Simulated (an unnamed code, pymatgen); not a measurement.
## Powder pattern of Cd3Cu

```
sample
1.0
    4.2616042500     0.0000000000     0.0000000000
    0.0000000000     4.2616042500     0.0000000000
    0.0000000000     0.0000000000     4.2616042500
Cd Cu
3 1
Direct
0.50000000 0.50000000 0.00000000
0.50000000 0.00000000 0.50000000
0.00000000 0.50000000 0.50000000
0.00000000 0.00000000 0.00000000
```

The structure is made up (other elements in a known structure type) and was relaxed with DFT (PBE) in that symmetry; it need not be stable.

Give the powder pattern for Mo Kα (mean) X-rays, λ = 0.71073 Å, 2θ from 1° to 55° (lines of intensity 1 or more; no thermal factor).

```csv
2θ (°),d (Å),I,hkl
9.567,4.2616,3.5,100
13.545,3.0134,3.0,110
16.609,2.4604,100.0,111
19.201,2.1308,50.4,200
21.493,1.9058,1.8,210
23.572,1.7398,1.4,211
27.284,1.5067,35.2,220
32.111,1.2849,41.5,311
33.580,1.2302,11.9,222
38.969,1.0654,5.4,400
42.628,0.9777,15.7,331
43.792,0.9529,14.3,420
48.223,0.8699,10.1,422
51.354,0.8201,10.6,"511, 333"
```

The strongest lines are 111 at 16.61°, 200 at 19.20° and 311 at 32.11°. These are simulated lines (pymatgen; kinematic powder X-ray diffraction, neutral independent atoms without anomalous dispersion, Lorentz-polarisation factor of an unpolarised beam without monochromator).

Intensity goes as |F|² × multiplicity × Lorentz-polarisation factor, with F = Σ f exp(−B s²) × Σ exp 2πi(hx + ky + lz) over the elements, s = sin θ/λ (f in electrons):

| hkl | s (Å⁻¹) | Cd: f·T × phase sum | Cu: f·T × phase sum | abs F | m | LP | I |
| --- | --- | --- | --- | --- | --- | --- | --- |
| 111 | 0.203 | 38.76 × (3.00) | 23.43 × (1.00) | 139.7 | 8 | 92.9 | 100.0 |
| 110 | 0.166 | 40.99 × (-1.00) | 24.81 × (1.00) | 16.2 | 12 | 140.9 | 3.0 |
| 311 | 0.389 | 28.94 × (3.00) | 16.87 × (1.00) | 103.7 | 24 | 23.4 | 41.5 |

For 111, |F| is 100 % of what all atoms in phase would give; for 110 it is 11 %.

Q: Which lines appear with Cu Kα1 X-rays, λ = 1.54056 Å between 5° and 110°, and how strong are they (lines of intensity 0.5 or more; no thermal factor)?

| 2θ (°) | d (Å) | I | hkl |
| --- | --- | --- | --- |
| 20.827 | 4.2616 | 3.8 | 100 |
| 29.620 | 3.0134 | 3.2 | 110 |
| 36.488 | 2.4604 | 100.0 | 111 |
| 42.384 | 2.1308 | 48.7 | 200 |
| 47.678 | 1.9058 | 1.7 | 210 |
| 52.558 | 1.7398 | 1.2 | 211 |
| 61.492 | 1.5067 | 30.5 | 220 |
| 65.673 | 1.4205 | 0.8 | 221, 300 |
| 69.721 | 1.3476 | 0.6 | 310 |
| 73.665 | 1.2849 | 35.0 | 311 |
| 77.531 | 1.2302 | 10.1 | 222 |
| 85.111 | 1.1390 | 0.7 | 321 |
| 92.605 | 1.0654 | 5.1 | 400 |
| 96.361 | 1.0336 | 0.6 | 410, 322 |
| 103.973 | 0.9777 | 18.2 | 331 |
| 107.867 | 0.9529 | 18.1 | 420 |

The strongest lines are 111 at 36.49°, 200 at 42.38° and 311 at 73.67°. These are simulated lines (pymatgen; kinematic powder X-ray diffraction, neutral independent atoms without anomalous dispersion, Lorentz-polarisation factor of an unpolarised beam without monochromator).

What the underlying runs cost (Cd3Cu), all on 4 threads of Arm Neoverse V2, shared host:

| program | run | level | atoms | k-mesh | cutoff | runs | wall time |
| --- | --- | --- | --- | --- | --- | --- | --- |
| pymatgen | X-ray powder pattern | – | – | – | – | 2 | 1.3 to 1.4 s each |
| unnamed code | cell relaxation | PBE, spin-polarised | 4 | 6×6×6 | 420 eV | 1 | 7.1 s |

[Logs are printed without paths, hosts, clocks, repeated set-up lines and the standing remarks that a program may print on its own settings, such as how far it seeks lower states.]

[A formula made up here can match a known compound.]
